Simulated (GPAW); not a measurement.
Computed results, one entry a study.

### Screening of a field by 1T-SiSe2 monolayer

The cell holds 3 atoms: 2 Se and 1 Si. Its edges and angles: a = 3.511 Å, b = 3.511 Å, c = 18.877 Å, α = 90.0°, β = 90.0°, γ = 120.0°. Vacuum lies along c.

* method: GPAW, PAW setups; slab in vacuum (and 2 further levels or steps)
* program: GPAW 26.7.0
* settings of one run: mode pw, cutoff 400 eV, PBE, k mesh (9, 9), fermi-dirac smearing, smearing width 0.05 eV, nbands 200, dipole on, probe 5.8 Å, vac 8 Å
* cost: 10 runs, 9.2 min in all on 1 thread of Intel Xeon Platinum 8488C (Sapphire Rapids), shared host (the runs of this entry)
* notes: The layer’s cell and atoms come from the relaxation; spin-orbit coupling and temperature are left out.
* work function, both faces (Fermi level placed in the gap by the smearing): 5.39 eV
* ionisation energy from the upper face (highest filled level on the mesh): 5.68 eV
* electron affinity from the upper face (lowest empty Kohn-Sham level on the mesh): 5.11 eV
* dipole along the normal: 9.5e-6 e Å, near the numerical noise
* induced dipole per field: 0.301 e Å per V/Å
* out-of-plane polarisability per area, α/(ε0 A): 5.10 Å

The field induces 0.301 e Å per V/Å, a polarisable thickness α/(ε0 A) of 5.10 Å beside 2.88 Å between the outermost nuclei. A perfect conductor would give the distance between its two image planes; a dielectric of thickness t gives t(1 - 1/ε). The levels nearest the Fermi level on the mesh lie 0.566 eV apart, so the slab is gapped there: the smearing puts the Fermi level inside the gap, and from either face the ionisation energy is the work function plus 0.29 eV. Both are Kohn-Sham levels on the mesh, and semilocal gaps are too small, so the affinity tends to come out too large and the ionisation energy too small.

[Hosts, paths, dates, database ids (printed as entryN), source tags and the programs' standing remarks are cut or masked in the printed files.]
